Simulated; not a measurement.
# Calculated records

### Y3VC, from a guessed structure to a relaxed one

It takes space group Pm-3m (No. 221, cubic). The conventional cell has a = 4.865 Å, b = 4.865 Å, c = 4.865 Å, α = 90.00°, β = 90.00°, γ = 90.00°. Y has 2 C at 2.43 Å and 8 Y at 3.44 Å and 4 V at 3.44 Å nearest. Nearest to V lie 12 Y at 3.44 Å. Nearest to C lie 6 Y at 2.43 Å. Farther neighbours are not listed.

```
Y V C
1.0
     4.86507    0.00000    0.00000
     0.00000    4.86507    0.00000
     0.00000    0.00000    4.86507
Y V C
3 1 1
Cartesian
  0.0000 2.4325 2.4325
  2.4325 0.0000 2.4325
  2.4325 2.4325 0.0000
  0.0000 0.0000 0.0000
  2.4325 2.4325 2.4325
```

```
method               : DFT, PBEsol, plane-wave PAW, files of the set soft_1, scalar-relativistic, ferromagnetic start, cell and ions relaxed at zero pressure; PAW set soft_1
program              : unnamed code
settings             : cutoff 420 eV, 6×6×6 k-mesh, Fermi-Dirac occupations, smearing width 0.05 eV, collinear spin, PAW set soft 1, starting moments 0 0 0 2 0 μB
cost                 : 1 run, 9.8 s in all on 4 threads of AMD EPYC 7B13 (Zen 3), shared host (the runs of this entry)
notes                : The run is spin-polarised, with a total moment of 4.23 μB a cell (absolute 4.26).
space group, relaxed : Pm-3m
conventional cell    : a = 4.865, b = 4.865, c = 4.865 Å; α = 90.0°, β = 90.0°, γ = 90.0°
volume per atom      : 23.03 Å³ (guess 23.53)
total moment         : 4.23 μB in the cell of 5 atoms
```

Y3VC relaxes to Pm-3m with a = 4.865, b = 4.865 and c = 4.865 Å. The guessed volume was 2 % too large.

[Logs are printed without paths, hosts, clocks, repeated set-up lines and the standing remarks that a program may print on its own settings, such as how far it seeks lower states.]

[Hosts, paths, dates, database ids (printed as entryN), source tags and the programs' standing remarks are cut or masked in the printed files.]
